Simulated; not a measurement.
**KH (model cell, started as zinc blende): relaxing the cell for a phonon run**

Task: relax KH (model cell, started as zinc blende) tightly.

Method: DFT PBEsol, scalar-relativistic, plane waves, PAW; PAW set soft_1.

The structure was built from a prototype and need not be the compound's stable phase.

## (1) Set-up

The structure is cubic, space group F-43m (No. 216). Conventional cell: a = 6.035 Å, b = 6.035 Å, c = 6.035 Å, α = 90.00°, β = 90.00°, γ = 90.00°. Nearest to K lie 4 H at 2.61 Å. Nearest to H lie 4 K at 2.61 Å. Farther neighbours are not listed.

## (2) A coarse first look

A quick single point on a coarse mesh tells whether the cell has a gap and how far it is from rest, which sets the k mesh and smearing that follow.

input.yaml reads:

```yaml
crystal:
  lattice:
    - [0.0, 3.01746, 3.01746]
    - [3.01746, 0.0, 3.01746]
    - [3.01746, 3.01746, 0.0]
  atoms:
    - { symbol: K, position: [0.0, 0.0, 0.0] }
    - { symbol: H, position: [0.25, 0.25, 0.25] }
kpoints:
  mp_grid: { grid: [6, 6, 6] }
hamiltonian:
  xc: pbesol
  pseudopotentials: { kind: paw, paw: { folder: soft_1 }, xc_functional: pbe }
scf:
  occupations: { method: gaussian, width: 0.1 }
output:
  forces: true
  stress: true
  eigenvalues: true
```

Command:

```
$ dft run input.yaml --threads 4 --pin off --max-ram 10240MiB --backend cpu --events-out ev --progress --plain --runs-dir out
```

Numbers of over 12 decimals in the logs are rounded to 6 here.

What it wrote:

```text
Engine: dft, x86_64-unknown-linux-gnu
Pseudopotentials: kind: paw
Pseudopotential: K, paw, valence charge 9, recommended cutoff 420 eV (normal), soft_1/K.paw
Pseudopotential: H, paw, valence charge 1, recommended cutoff 420 eV (normal), soft_1/H.paw
Functional definition: PBEsol
  exchange = pbesol_x
  correlation = pbesol_c
Crystal: 2 atoms, lattice volume = 54.948 Å³
[...]
k-point 0: bands = ["-28.3094", "-11.7995", "-11.7995", "-11.7995", "-1.0541", "6.5401", "7.6554", "7.6554", "7.6554"]
  k-point 1: bands = ["-28.3054", "-11.8530", "-11.8059", "-11.8059", "-0.7612", "5.4671", "7.7955", "7.7955", "8.8247"]
  k-point 2: bands = ["-28.2973", "-11.9565", "-11.8186", "-11.8186", "-0.1165", "4.5375", "7.7133", "7.7133", "9.1681"]
  k-point 15: bands = ["-28.2880", "-11.9690", "-11.8989", "-11.8694", "0.6368", "4.7097", "5.7885", "7.4672", "9.7059"]
[key lines of the parts left out:]
SCF converged after 7 iterations
Free energy (F): -1531.916094 eV
Fermi energy:    2.438644 eV
P = ⅓ Tr σ = 0.5226 GPa (5.226 kbar)
```

Wall time 6.5 s (4 threads of Intel Xeon Platinum 8488C (Sapphire Rapids), shared host); peak memory 0.4 GiB; 2.5 s of CPU time.

Numbers from this step:

```yaml
pressure: 0.5226 GPa
gap_on_the_k_mesh: 3.592 eV
volume_per_atom: 27.47 Å³
direct_gap_on_mesh: 3.638 eV
```

The coarse mesh shows a gap of 3.59 eV and a pressure of 0.5 GPa.

## (3) Relaxation

Harmonic phonons are second derivatives at a point where the forces vanish, and they are wanted at zero stress, so atoms and cell are relaxed first.

Edit input.yaml of step 2 so:

```diff
@@ -14,3 +14,3 @@
 scf:
-  occupations: { method: gaussian, width: 0.1 }
+  occupations: { method: gaussian, width: 0.02 }
 output:
@@ -19 +19,6 @@
   eigenvalues: true
+relax:
+  adjacent_minimum: "off"
+  f_tol: 0.005
+  max_steps: 80
+  cell: { stress_tol: 0.05 }
```

What it wrote:

```text
[...]
Crystal: 2 atoms, lattice volume = 54.948 Å³
Basis set: ecut = 420 eV, 1067 PW (Γ), exchange–correlation on 60×60×60 points (8 copies of the dense FFT grid, shifted against one another)
Bands: 9, of which v1, the nominal top of the filled ones, is band 5 counted from 1 (4 counted from 0)
Symmetry: 24 space group operations
[...]
k-points: 16 of 216 (time reversal used)
[...]
SCF iter   1: F=—  HF=-1532.404713 eV  |F-HF|=—  |Δ(HF+E_count)|=         —  Δρ=4.11e-2  dr2=1.50e0  ethr=3.10e-3  ⟨swp⟩=5.2  Hψ=1039  notcnv=0
[...]
SCF iter   7: F=-1531.916094 eV  HF=-1531.916094 eV  |F-HF|=1.69e-10  |Δ(HF+E_count)|=   1.76e-8  Δρ=1.65e-6  dr2=3.00e-9  ethr=1.00e-9  ⟨swp⟩=5.3  Hψ=727  notcnv=0
SCF 1 converged in 7 iterations: F = -1531.916094 eV  dr2 = 3.00e-9
[...]
relax step   1: F+E_penalty+E_count = -1531.91609395 eV  Δ(F+E_penalty+E_count) = +0.000e0 eV  max|allowed force component| = 6.838e-17 eV/Å  Δτ_max = 0.0000 Å  P = +0.523 GPa  Ω = 54.948 Å³  (7 SCF iters, dr2 threshold 1.00e-7 eV, accepted)
Crystal: 2 atoms, lattice volume = 56.428 Å³
[...]
iter 1 solved again at ethr=1.24e-5 eV; its pass at ethr=3.10e-3 eV (dr2=1.24e-3 eV) is discarded
[...]
SCF iter   4: F=-1531.919236 eV  HF=-1531.919236 eV  |F-HF|=2.96e-7  |Δ(HF+E_count)|=   1.20e-5  Δρ=1.27e-5  dr2=1.33e-7  ethr=2.00e-9  ⟨swp⟩=4.0  Hψ=879  notcnv=0
SCF 2 converged in 4 iterations: F = -1531.919236 eV  dr2 = 1.33e-7
relax step   2: F+E_penalty+E_count = -1531.91923647 eV  Δ(F+E_penalty+E_count) = -3.143e-3 eV  max|allowed force component| = 4.528e-17 eV/Å  Δτ_max = 0.0000 Å  P = +0.204 GPa  Ω = 56.428 Å³  energy of the carried Pulay correction = -1.866e-4 eV  (4 SCF iters, dr2 threshold 2.00e-7 eV, accepted)
Crystal: 2 atoms, lattice volume = 57.420 Å³
Basis set: ecut = 420 eV, 1139 PW (Γ), exchange–correlation on 60×60×60 points (8 copies of the dense FFT grid, shifted against one another)
[...]
SCF iter   5: F=-1531.919777 eV  HF=-1531.919777 eV  |F-HF|=1.91e-9  |Δ(HF+E_count)|=   2.28e-7  Δρ=1.07e-6  dr2=3.91e-10  ethr=1.04e-9  ⟨swp⟩=5.3  Hψ=716  notcnv=0
SCF 3 converged in 5 iterations: F = -1531.919777 eV  dr2 = 3.91e-10
relax step   3: F+E_penalty+E_count = -1531.91977708 eV  Δ(F+E_penalty+E_count) = -5.406e-4 eV  max|allowed force component| = 4.546e-17 eV/Å  Δτ_max = 0.0000 Å  P = +0.012 GPa  Ω = 57.420 Å³  energy of the carried Pulay correction = -3.089e-4 eV  (5 SCF iters, dr2 threshold 1.04e-7 eV, accepted)
[...]
SCF iter   6: F=-1531.920115 eV  HF=-1531.920115 eV  |F-HF|=1.52e-11  |Δ(HF+E_count)|=  1.96e-10  Δρ=6.85e-8  dr2=3.99e-12  ethr=1.00e-12  ⟨swp⟩=5.8  Hψ=490  notcnv=0
SCF 4 converged in 6 iterations: F = -1531.920115 eV  dr2 = 3.99e-12
relax step   4: F+E_penalty+E_count = -1531.92011523 eV  Δ(F+E_penalty+E_count) = -3.382e-4 eV  max|allowed force component| = 3.628e-17 eV/Å  Δτ_max = 0.0000 Å  P = +0.018 GPa  Ω = 57.420 Å³  stress off target by 1.82e-2 GPa  SCF on the basis re-selected at this cell (its energy is not comparable with the rows above)  (6 SCF iters)
basis re-selected at this cell: Δ(F+E_penalty+E_count) = -3.382e-4 eV, ΔP = +0.006 GPa vs the last step (what re-selecting the basis moved, of the pressure what is left beyond the Pulay correction that the steps carried, after the strain that the cell walked since its last selection, with what the two solves' SCF thresholds leave and, on support functions, any second-order correction that the steps lacked; it is no m [...]
SCF converged after 6 iterations
Free energy (F): -1531.920115 eV
[...]
Internal energy: -1531.920115 eV  (E = F + TS)
E sigma→0 (E₀):  -1531.920115 eV
Fermi energy:    2.205862 eV
[...]
--- Stress (GPa, compression-positive) ---
        0.018214       0.000000       0.000000
        0.000000       0.018214      -0.000000
        0.000000      -0.000000       0.018214
  P = ⅓ Tr σ = 0.0182 GPa (0.182 kbar)
--- Band table (eV; the first three rows and the last of 16) ---
[...]
--- Relaxed structure (3 steps of the walk, 3 accepted, 1 SCFs on fresh bases) ---
  F+E_penalty+E_count = -1531.92011523 eV   max|allowed force component| = 3.628e-17 eV/Å   (the final SCF, on the basis selected at the relaxed cell)
  cell:  # Å, volume = 57.4197 Å³
    - [0, 3.062035, 3.062035]
    - [3.062035, 0, 3.062035]
    - [3.062035, 3.062035, 0]
  atoms:
    - { symbol: K, position: [0, 0, 0] }
    - { symbol: H, position: [0.25, 0.25, 0.25] }
```

The job ended after 1.5 s (4 threads; peak memory 0.44 GiB; 4.5 s of CPU time).

Relaxation path:

```
step  energy less that of the first step (eV)  largest force component (eV/Å)  pressure (GPa)  volume (Å³)
   1                                   0.0000                          0.0000            0.52        54.95
   2                                  -0.0031                          0.0000            0.20        56.43
   3                                  -0.0037                          0.0000            0.01        57.42
  4*                                  -0.0040                          0.0000            0.02        57.42
```

Relaxation steps marked * repeat the geometry before them on a plane-wave basis chosen anew for their cell, so energy and pressure can jump there.

The run keeps the 24 symmetry operations that it works with, so distortions that break them were not tested.

```csv
"conventional cell, symmetrised",before,after,change
a (Å),6.035,6.124,+1.5 %
b (Å),6.035,6.124,+1.5 %
c (Å),6.035,6.124,+1.5 %
volume (Å³/atom),27.47,28.71,+4.5 %
```

Final coordinates:

```
K H
1.0
     0.00000    3.06204    3.06204
     3.06204    0.00000    3.06204
     3.06204    3.06204    0.00000
K H
1 1
Cartesian
  0.0000 0.0000 0.0000
  1.5310 1.5310 1.5310
```

Numbers from this step:

- pressure: 0.01821 GPa
- gap on the k-mesh: 3.544 eV
- volume per atom: 28.71 Å³
- direct gap on mesh: 3.647 eV

In this step the volume went from 27.47 to 28.71 Å³/atom.

## (4) Relaxing to small forces for the phonons

Phonons need a cell at rest on their own settings, so the relaxation is repeated with tight tolerances on forces and stress on the k mesh and occupations of the first response run.

input.yaml, the sections that differ from step 3:

```yaml
crystal:
  lattice:
    - [0.0, 3.0620353566, 3.0620353566]
    - [3.0620353566, 0.0, 3.0620353566]
    - [3.0620353566, 3.0620353566, 0.0]
  atoms:
    - { symbol: K, position: [0.0, 0.0, 0.0] }
    - { symbol: H, position: [0.25, 0.25, 0.25] }
kpoints:
  mp_grid: { grid: [8, 8, 8] }
scf:
  occupations: { method: fixed }
relax:
  adjacent_minimum: "off"
  f_tol: 0.001
  max_steps: 60
  cell: { stress_tol: 0.01 }
# hamiltonian, output: as in step 3
```

What it wrote:

```text
[...]
Crystal: 2 atoms, lattice volume = 57.420 Å³
Basis set: ecut = 420 eV, 1139 PW (Γ), exchange–correlation on 60×60×60 points (8 copies of the dense FFT grid, shifted against one another)
Bands: 9, of which v1, the nominal top of the filled ones, is band 5 counted from 1 (4 counted from 0)
[... 1 set-up line as in the run before ...]
[...]
k-points: 29 of 512 (time reversal used)
[...]
0.000000      -0.000000       0.008316
  P = ⅓ Tr σ = 0.0083 GPa (0.083 kbar)
--- Band table (eV; the first three rows and the last of 29) ---
[...]
--- Relaxed structure (2 steps of the walk, 2 accepted, 1 SCFs on fresh bases) ---
[...]
cell:  # Å, volume = 57.4740 Å³
    - [0, 3.063001, 3.063001]
    - [3.063001, 0, 3.063001]
    - [3.063001, 3.063001, 0]
  atoms:
    - { symbol: K, position: [0, 0, 0] }
    - { symbol: H, position: [0.25, 0.25, 0.25] }
[key lines of the parts left out:]
SCF converged after 7 iterations
Free energy (F): -1531.920124 eV
Fermi energy:    0.429722 eV
```

It took 1.6 s on 4 threads; peak memory 0.46 GiB.

Little changed from the start: no atom moved by 0.005 Å and no cell edge by 0.1 %.

This step gave:

- pressure: 0.008316 GPa
- gap on the k-mesh: 3.543 eV
- volume per atom: 28.74 Å³

The forces vanish by symmetry and the pressure is 0.008 GPa, within the tolerances set. The cell now holds 28.74 Å³/atom.

## (5) Summary of results

* space group after relaxation (within 0.01 Å): F-43m
* lattice constant a: 6.126 Å
* lattice constant b: 6.126 Å
* lattice constant c: 6.126 Å
* volume per atom: 28.7 Å³
* gap on the k-mesh: 3.54 eV

In words: The forces vanish by symmetry and the pressure is 0.008 GPa, within the tolerances set. The cell now holds 28.74 Å³/atom. The relaxation keeps the symmetry of its start, so it says nothing on stability against lower symmetry. The PAW files were made for PBE and serve the other functionals too. The starting cell was built on a prototype and not taken from a measurement, so the phase need not exist.

[Logs are printed without paths, hosts, clocks, repeated set-up lines and the standing remarks that a program may print on its own settings, such as how far it seeks lower states.]

[Hosts, paths, dates, database ids (printed as entryN), source tags and the programs' standing remarks are cut or masked in the printed files.]
